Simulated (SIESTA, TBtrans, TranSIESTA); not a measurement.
## Green-function transport: Pb chain with one bond drawn out by 0.5 Å

Wanted: T(E) and the current-voltage curve of Pb chain with one bond drawn out by 0.5 Å. The current runs along the third cell vector; the first and last atoms are layers of the leads.

Program: SIESTA 5.4.2, TranSIESTA 5.4.2 and TBtrans 5.4.2. Level of theory: PBEsol, numerical atomic orbitals (DZP), PseudoDojo norm-conserving files converted to PSML; Green functions with half-infinite leads, in the first sound run; inputs show where later runs differ. Results are calculated unless marked as measured.

## 1. Set-up

The cell holds 10 atoms: 10 Pb. Its edges and angles: a = 9.000 Å, b = 9.000 Å, c = 29.500 Å, α = 90.0°, β = 90.0°, γ = 90.0°. Regions: left electrode layer, 3 atoms (3 Pb); scattering region, 4 atoms (4 Pb); right electrode layer, 3 atoms (3 Pb). Vacuum lies along a and b. The structure's axis is c.

Coordinates:

```cif
data_structure
_symmetry_space_group_name_H-M 'P 1'
_symmetry_Int_Tables_number 1
_cell_length_a 9.0000
_cell_length_b 9.0000
_cell_length_c 29.5000
_cell_angle_alpha 90.000
_cell_angle_beta 90.000
_cell_angle_gamma 90.000
_cell_volume 2389.50
loop_
_atom_site_label
_atom_site_type_symbol
_atom_site_fract_x
_atom_site_fract_y
_atom_site_fract_z
_atom_site_occupancy
Pb1 Pb 0.50000 0.50000 0.04915 1
Pb2 Pb 0.50000 0.50000 0.14746 1
Pb3 Pb 0.50000 0.50000 0.24576 1
Pb4 Pb 0.50000 0.50000 0.34407 1
Pb5 Pb 0.50000 0.50000 0.44237 1
Pb6 Pb 0.50000 0.50000 0.55763 1
Pb7 Pb 0.50000 0.50000 0.65593 1
Pb8 Pb 0.50000 0.50000 0.75424 1
Pb9 Pb 0.50000 0.50000 0.85254 1
Pb10 Pb 0.50000 0.50000 0.95085 1
```

## 2. Bulk run of the lead

The half-infinite leads enter through self-energies, which come from the Hamiltonian of one bulk principal layer. This run also gives the lead's Fermi level, to which the junction is matched.

Input file ELEC.fdf:

```
SystemLabel ELEC
NumberOfAtoms 3
NumberOfSpecies 1
%block ChemicalSpeciesLabel
  1 82 Pb
%endblock ChemicalSpeciesLabel
LatticeConstant 1.0 Ang
%block LatticeVectors
  9.000000 0.000000 0.000000
  0.000000 9.000000 0.000000
  0.000000 0.000000 8.700000
%endblock LatticeVectors
AtomicCoordinatesFormat Ang
%block AtomicCoordinatesAndAtomicSpecies
  4.500000 4.500000 1.450000 1
  4.500000 4.500000 4.350000 1
  4.500000 4.500000 7.250000 1
%endblock AtomicCoordinatesAndAtomicSpecies
XC.Functional GGA
XC.Authors PBEsol
PAO.BasisSize DZP
PAO.EnergyShift 0.01 Ry
PAO.SplitNorm 0.15
Mesh.Cutoff 250 Ry
ElectronicTemperature 300 K
Spin non-polarized
MaxSCFIterations 200
SCF.MustConverge true
SCF.DM.Tolerance 0.0001
SCF.H.Tolerance 0.001 eV
SCF.Mixer.Method Pulay
SCF.Mixer.Weight 0.1
SCF.Mixer.History 10
WriteMullikenPop 1
%block kgrid.MonkhorstPack
  1 0 0 0.0
  0 1 0 0.0
  0 0 36 0.0
%endblock kgrid.MonkhorstPack
Diag.ParallelOverK true
TS.HS.Save true
TS.DE.Save true
```

Started as:

```
$ OMP_NUM_THREADS=1 mpirun -n 2 siesta ELEC.fdf > main.lead.out
```

Output:

```text
[set-up: chosen lines alone; mixer, timer, moment and ruler lines and repeats of a warning are left out throughout]
                           *  WELCOME TO SIESTA  *
reinit: Reading from file ELEC.fdf
reinit: System Label: ELEC
Semicore shell(s) with 10 electrons included in the valence for Pb
%block PAO.Basis                 # Define Basis set
# WARNING: This information might be incomplete!
Pb                    4                    # Species label, number of l-shells
 n=6   0   2                         # n, l, Nzeta
   5.447      3.940
   1.000      1.000
 n=6   1   2                         # n, l, Nzeta
   7.565      5.602
   1.000      1.000
 n=5   2   1                         # n, l, Nzeta
   3.677
   1.000
 n=6   2   1                         # n, l, Nzeta
   7.565
   1.000
%endblock PAO.Basis
siesta: System type = chain
initatomlists: Number of atoms, orbitals, and projectors:      3    54    54
redata: Spin configuration                          = none
redata: Mesh Cutoff                                 =   250.0000 Ry
redata: Max. number of SCF Iter                     =      200
Total number of electrons:    42.000000
siesta: k-grid: Number of k-points = 19
Attempting to read DM from file... Failed...
InitMesh: MESH = 90 x 90 x 90 = 729000
InitMesh: Mesh cutoff (required, used) =   250.000   276.377 Ry
[...]
iscf     Eharris(eV)        E_KS(eV)     FreeEng(eV)     dDmax    Ef(eV) dHmax(eV)
   scf:    1    -5731.614832    -5728.074795    -5728.083257  0.721463 -3.328491  2.971667
   scf:    2    -5728.231213    -5728.154011    -5728.161656  0.014954 -3.412279  2.524996
   scf:    3    -5728.490155    -5728.348095    -5728.357000  0.075312 -3.867434  0.178060
   scf:    4    -5728.344759    -5728.347397    -5728.356164  0.011895 -3.916131  0.332278
   scf:    5    -5728.351583    -5728.350240    -5728.359322  0.013305 -3.828155  0.038806
   scf:    6    -5728.350264    -5728.350253    -5728.359336  0.000442 -3.829883  0.024960
   scf:    7    -5728.350309    -5728.350295    -5728.359394  0.001814 -3.838031  0.005459
   scf:    8    -5728.350296    -5728.350296    -5728.359395  0.000152 -3.837215  0.002788
mix: Pulay -- inversion failed, > SVD [rank/size] 5 / 7
   scf:    9    -5728.350296    -5728.350296    -5728.359395  0.000009 -3.837224  0.002520
   scf:   10    -5728.350296    -5728.350296    -5728.359395  0.000017 -3.837136  0.002190
   scf:   11    -5728.350296    -5728.350296    -5728.359395  0.000015 -3.837060  0.001903
   scf:   12    -5728.350296    -5728.350296    -5728.359395  0.000044 -3.836811  0.000984
SCF Convergence by DM+H criterion
max |DM_out - DM_in|         :     0.0000436505
max |H_out - H_in|      (eV) :     0.0009841155
SCF cycle converged after 12 iterations
[...]
siesta: E_KS(eV) =            -5728.3503
[...]
Max    0.000000    constrained
[...]
siesta: Final energy (eV):
siesta:  Band Struct. =    -715.258431
siesta:       Kinetic =    2813.542590
siesta:       Hartree =    3540.863487
siesta:         Edftu =       0.000000
siesta:       Eso     =       0.000000
siesta:    Ext. field =       0.000000
siesta:         Exch. =   -1503.486169
siesta:         Corr. =    -109.953747
siesta:     Bulk bias =       0.000000
siesta:   Exch.-corr. =   -1613.439915
siesta:  Ion-electron =   -9690.191503
siesta:       Ion-ion =    -779.124955
siesta:       Ekinion =       0.000000
siesta: D3 dispersion =       0.000000
siesta:         Total =   -5728.350296
siesta:         Fermi =      -3.836811
[...]
WARNING: BASIS_ENTHALPY and BASIS_HARRIS_ENTHALPY files are deprecated. They will be removed in future releases.
[...]
Mulliken Atomic Populations:
Atom #   charge [q] valence [e]  Species
     1    -0.000000   14.000000  Pb
     2    -0.000000   14.000000  Pb
     3     0.000000   14.000000  Pb
--------------------
 Total     0.000000
[...]
Job completed
Job completed
```

Run time: 7.4 s. Hardware: 2 MPI ranks of Arm Neoverse V1, shared host; peak memory 0.43 GiB.

Numbers from this step:

```
free energy                                    : -5728.3594 eV
Fermi energy                                   : -3.837 eV
orbitals                                       : 54
largest coupling past the next principal layer : 0 eV
```

SIESTA lists orbital radii in bohr. The longest on the lead's atoms, 7.57 bohr, is 4.00 Å, so two such orbitals overlap up to 8.01 Å; the nearest atoms of layers two apart are 11.60 Å apart. The projectors of the pseudopotentials let the Hamiltonian reach a little farther than the overlap.

A principal layer may touch only the next one. The stored Hamiltonian has no element past the next layer.

## 3. The junction at zero bias, case first run

This step: PBEsol, numerical atomic orbitals (DZP), PseudoDojo norm-conserving files converted to PSML; open system by non-equilibrium Green functions (TranSIESTA 5.4.2).

The scattering region is made self-consistent with the leads attached; the density comes from a contour in the complex plane, and the charge is free to flow in or out.

Input file DEV.fdf:

```
SystemLabel DEV
NumberOfAtoms 10
NumberOfSpecies 1
%block ChemicalSpeciesLabel
  1 82 Pb
%endblock ChemicalSpeciesLabel
LatticeConstant 1.0 Ang
%block LatticeVectors
  9.000000 0.000000 0.000000
  0.000000 9.000000 0.000000
  0.000000 0.000000 29.500000
%endblock LatticeVectors
AtomicCoordinatesFormat Ang
%block AtomicCoordinatesAndAtomicSpecies
  4.500000 4.500000 1.450000 1
  4.500000 4.500000 4.350000 1
  4.500000 4.500000 7.250000 1
  4.500000 4.500000 10.150000 1
  4.500000 4.500000 13.050000 1
  4.500000 4.500000 16.450000 1
  4.500000 4.500000 19.350000 1
  4.500000 4.500000 22.250000 1
  4.500000 4.500000 25.150000 1
  4.500000 4.500000 28.050000 1
%endblock AtomicCoordinatesAndAtomicSpecies
XC.Functional GGA
XC.Authors PBEsol
PAO.BasisSize DZP
PAO.EnergyShift 0.01 Ry
PAO.SplitNorm 0.15
Mesh.Cutoff 250 Ry
ElectronicTemperature 300 K
Spin non-polarized
MaxSCFIterations 200
SCF.MustConverge true
SCF.DM.Tolerance 0.002
SCF.H.Tolerance 0.03 eV
TS.SCF.DM.Tolerance 0.0001
TS.SCF.H.Tolerance 2.205e-04 Ry
SCF.Mixer.Method Pulay
SCF.Mixer.Weight 0.1
SCF.Mixer.History 10
WriteMullikenPop 1
%block kgrid.MonkhorstPack
  1 0 0 0.0
  0 1 0 0.0
  0 0 6 0.0
%endblock kgrid.MonkhorstPack
%block TS.Elecs
  Left
  Right
%endblock TS.Elecs
%block TS.Elec.Left
  HS ELEC.TSHS
  DM-init bulk
  chemical-potential Left
  semi-inf-direction -A3
  electrode-position 1
  bulk true
  Eta 0.0001 eV
  Out-of-core true
  tbt.Out-of-core false
%endblock TS.Elec.Left
%block TS.Elec.Right
  HS ELEC.TSHS
  DM-init bulk
  chemical-potential Right
  semi-inf-direction +A3
  electrode-position end -1
  bulk true
  Eta 0.0001 eV
  Out-of-core true
  tbt.Out-of-core false
%endblock TS.Elec.Right
%block TS.ChemPots
  Left
  Right
%endblock TS.ChemPots
%block TS.ChemPot.Left
  mu V/2
  contour.eq
    begin
      C-Left
      T-Left
    end
%endblock TS.ChemPot.Left
%block TS.Contour.C-Left
  part circle
  from -40.0 eV + V/2 to -10 kT + V/2
  points 25
  method g-legendre
%endblock TS.Contour.C-Left
%block TS.Contour.T-Left
  part tail
  from prev to inf
  points 10
  method g-fermi
%endblock TS.Contour.T-Left
%block TS.ChemPot.Right
  mu -V/2
  contour.eq
    begin
      C-Right
      T-Right
    end
%endblock TS.ChemPot.Right
%block TS.Contour.C-Right
  part circle
  from -40.0 eV - V/2 to -10 kT - V/2
  points 25
  method g-legendre
%endblock TS.Contour.C-Right
%block TS.Contour.T-Right
  part tail
  from prev to inf
  points 10
  method g-fermi
%endblock TS.Contour.T-Right
TS.Elecs.Neglect.Principal true
TS.Contours.Eq.Pole 2.5 eV
%block TS.Contours.nEq
  neq
%endblock TS.Contours.nEq
%block TS.Contour.nEq.neq
  part line
  from -|V|/2 - 5 kT to |V|/2 + 5 kT
  delta 0.02 eV
  method mid-rule
%endblock TS.Contour.nEq.neq
SaveElectrostaticPotential true
DM.UseSaveDM true
SolutionMethod transiesta
TS.Voltage 0 eV
TS.SCF.dQ.Converge false
TS.Contours.nEq.Eta 0.005 eV
```

Started as:

```
$ OMP_NUM_THREADS=1 mpirun -n 2 siesta DEV.fdf > main.scf0.out
```

Output:

```text
[set-up: chosen lines alone; mixer, timer, moment and ruler lines and repeats of a warning are left out throughout]
                           *  WELCOME TO SIESTA  *
reinit: Reading from file DEV.fdf
reinit: System Label: DEV
Semicore shell(s) with 10 electrons included in the valence for Pb
# WARNING: This information might be incomplete!
siesta: System type = chain
initatomlists: Number of atoms, orbitals, and projectors:     10   180   180
redata: Spin configuration                          = none
redata: Mesh Cutoff                                 =   250.0000 Ry
redata: Max. number of SCF Iter                     =      200
Total number of electrons:   140.000000
siesta: k-grid: Number of k-points = 4
ts: Voltage                                         =    0.0000 Volts
ts: Electronic temperature                          =  300.000000 K
ts: Solution method                                 =    BTD
ts:           >> Electrodes <<
ts: >> Left
ts:   Semi-infinite direction for electrode         = negative wrt. E3
ts:   Chemical shift                                =    0.000000 eV
ts:   Electronic temperature                        =  300.000000 K
ts:   Bulk H, S in electrode region                 =    T
ts: >> Right
ts:   Semi-infinite direction for electrode         = positive wrt. E3
ts:   Chemical shift                                =    0.000000 eV
ts:   Electronic temperature                        =  300.000000 K
ts:   Bulk H, S in electrode region                 =    T
ts:            >> Residual contour <<
ts:    Number of poles                              =   16
ts:          >> Equilibrium contour <<
 Left principal cell is perfect!
 Right principal cell is perfect!
Attempting to read DM, EDM from TSDE file... Failed...
Attempting to read DM from file... Failed...
transiesta: Initialization run using siesta
InitMesh: MESH = 90 x 90 x 288 = 2332800
InitMesh: Mesh cutoff (required, used) =   250.000   263.416 Ry
[...]
iscf     Eharris(eV)        E_KS(eV)     FreeEng(eV)     dDmax    Ef(eV) dHmax(eV)
   scf:    1   -19104.466355   -19092.785465   -19092.825976  0.720824 -3.316704  6.477230
   scf:    2   -19090.184961   -19092.601421   -19092.634935  0.124754 -3.508396  4.086673
   scf:    3   -19091.808286   -19093.318273   -19093.350494  0.098040 -3.424680  5.592630
   scf:    4   -19093.892822   -19093.617759   -19093.647485  0.036046 -3.560609  4.622362
   scf:    5   -19094.366853   -19094.154894   -19094.184698  0.053402 -3.853634  0.680328
   scf:    6   -19094.195762   -19094.180552   -19094.212279  0.017656 -3.943907  0.121263
   scf:    7   -19094.180737   -19094.182178   -19094.213543  0.005647 -3.936274  0.182158
   scf:    8   -19094.143797   -19094.171648   -19094.203277  0.010821 -3.929340  0.528371
   scf:    9   -19094.189069   -19094.183461   -19094.214466  0.006365 -3.918766  0.131958
   scf:   10   -19094.184267   -19094.183921   -19094.214771  0.001424 -3.915025  0.109168
   scf:   11   -19094.184626   -19094.184425   -19094.215226  0.001327 -3.914041  0.019492
SCF Convergence by DM+H criterion
max |DM_out - DM_in|         :     0.0013265420
max |H_out - H_in|      (eV) :     0.0194923664
SCF cycle converged after 11 iterations
[...]
*  WELCOME TO TRANSIESTA  *
[...]
transiesta: Initializing bulk DM in electrodes.
[...]
transiesta: Charge distribution, target =    140.00000
Total charge                  [Q]  :    139.98241
Device                        [D]  :     55.07983
Left                          [E1] :    41.09876
Left                 / device [C1] :     0.90191
Right                         [E2] :    41.09876
Right                / device [C2] :     0.90191
Other                         [O]  :      0.90124
Excess charge                [dQ]  : -1.75912E-02
ts-q:         D        E1        C1        E2        C2         dQ
ts-q:    55.224    41.099     0.920    41.099     0.920  0.164E+00
[...]
iscf     Eharris(eV)        E_KS(eV)     FreeEng(eV)     dDmax    Ef(eV) dHmax(eV)
ts-scf:    1   -22385.548802   -22384.689817   -22384.689817  0.023962 -3.914041  0.852016
ts-q:    54.666    41.099     0.887    41.099     0.887 -0.461E+00
ts-scf:    2   -22376.946863   -22381.378764   -22381.378764  0.052713 -3.914041  2.709919
ts-q:    55.090    41.099     0.911    41.099     0.911  0.100E-01
ts-scf:    3   -22386.261650   -22383.936469   -22383.936469  0.043161 -3.914041  0.087911
ts-q:    55.078    41.099     0.911    41.099     0.911 -0.660E-03
ts-scf:    4   -22383.891771   -22383.914772   -22383.914772  0.001312 -3.914041  0.015273
ts-q:    55.075    41.099     0.912    41.099     0.912 -0.204E-02
ts-scf:    5   -22383.946929   -22383.930941   -22383.930941  0.001155 -3.914041  0.012883
ts-q:    55.084    41.099     0.912    41.099     0.912  0.645E-02
ts-scf:    6   -22384.003955   -22383.967155   -22383.967155  0.001762 -3.914041  0.046710
ts-q:    55.082    41.099     0.911    41.099     0.911  0.417E-02
ts-scf:    7   -22383.941009   -22383.954184   -22383.954184  0.000593 -3.914041  0.032880
ts-q:    55.044    41.099     0.909    41.099     0.909 -0.396E-01
ts-scf:    8   -22383.500662   -22383.732303   -22383.732303  0.003207 -3.914041  0.199473
ts-q:    55.069    41.099     0.911    41.099     0.911 -0.108E-01
ts-scf:    9   -22384.031149   -22383.880487   -22383.880487  0.002110 -3.914041  0.047388
ts-q:    55.077    41.099     0.911    41.099     0.911 -0.182E-02
ts-scf:   10   -22383.972162   -22383.925923   -22383.925923  0.000676 -3.914041  0.000488
ts-q:    55.077    41.099     0.911    41.099     0.911 -0.232E-02
ts-scf:   11   -22383.920377   -22383.923175   -22383.923175  0.000040 -3.914041  0.002621
SCF Convergence by DM+H criterion
max |DM_out - DM_in|         :     0.0000396259
max |H_out - H_in|      (eV) :     0.0026209289
     Q(TS) - Q(dev)          :    -0.0023235863
SCF cycle converged after 11 iterations
[...]
siesta: E_KS(eV) =           -19094.1655
[...]
Max    0.487816    constrained
[...]
Max    0.487816    constrained
[...]
transiesta: Charge distribution, target =    140.00000
Total charge                  [Q]  :    139.99768
Device                        [D]  :     55.07658
Left                          [E1] :    41.09876
Left                 / device [C1] :     0.91117
Right                         [E2] :    41.09876
Right                / device [C2] :     0.91117
Other                         [O]  :      0.90124
Excess charge                [dQ]  : -2.32359E-03
[...]
siesta: Final energy (eV):
siesta:  Band Struct. =   -2395.610991
siesta:       Kinetic =    9377.282174
siesta:       Hartree =   11708.197635
siesta:         Edftu =       0.000000
siesta:       Eso     =       0.000000
siesta:    Ext. field =       0.000000
siesta:         Exch. =   -5010.586916
siesta:         Corr. =    -366.268203
siesta:     Bulk bias =       0.000000
siesta:   Exch.-corr. =   -5376.855118
siesta:  Ion-electron =  -32123.190421
siesta:       Ion-ion =   -2679.599795
siesta:       Ekinion =       0.000000
siesta: D3 dispersion =       0.000000
siesta:         Total =  -19094.165526
ts:         E-dN  =       0.000000
ts:     Band Stru =    -966.351994
ts:       Kinetic =    3753.585771
ts:      Ion-elec =  -29789.251667
ts:         Total =  -22383.923175
siesta:         Fermi =      -3.914041
siesta: Atomic forces (eV/Ang):
siesta:      1   -0.000000    0.000000    0.001934
siesta:      2   -0.000000    0.000000    0.020957
siesta:      3   -0.000000   -0.000000   -0.055257
siesta:      4    0.000000   -0.000000    0.200051
siesta:      5   -0.000000    0.000000    0.487816
siesta:      6   -0.000000    0.000000   -0.487816
siesta:      7   -0.000000    0.000000   -0.200051
siesta:      8    0.000000   -0.000000    0.055257
siesta:      9    0.000000    0.000000   -0.020957
siesta:     10    0.000000    0.000000   -0.001934
siesta: ----------------------------------------
siesta:    Tot    0.000000    0.000000   -0.000000
[...]
WARNING: BASIS_ENTHALPY and BASIS_HARRIS_ENTHALPY files are deprecated. They will be removed in future releases.
[...]
Mulliken Atomic Populations:
Atom #   charge [q] valence [e]  Species
     1    -0.000000   14.000000  Pb
     2    -0.000040   14.000040  Pb
     3    -0.004925   14.004925  Pb
     4    -0.027608   14.027608  Pb
     5     0.033735   13.966265  Pb
     6     0.033735   13.966265  Pb
     7    -0.027608   14.027608  Pb
     8    -0.004925   14.004925  Pb
     9    -0.000040   14.000040  Pb
    10     0.000000   14.000000  Pb
--------------------
 Total     0.002324
[...]
dhscf: Vacuum level (max, mean) =    0.011105   -0.026773 eV
[...]
Job completed
Job completed
```

Wall time 35 s (2 MPI ranks); peak memory 0.69 GiB.

Numbers from this step:

```
orbitals                         : 180
excess charge of the open region : -0.00232 e
```

The open region is not held to a fixed charge; it ends 0.0023 electron under neutrality, which is small.

(Continued in part 2 of 4.)

[Logs are printed without paths, hosts, clocks, repeated set-up lines and the standing remarks that a program may print on its own settings, such as how far it seeks lower states.]

[Hosts, paths, dates, database ids (printed as entryN), source tags and the programs' standing remarks are cut or masked in the printed files.]

[The hand estimate by Mott's formula is printed only where it lies within 25 % of the full integral.]
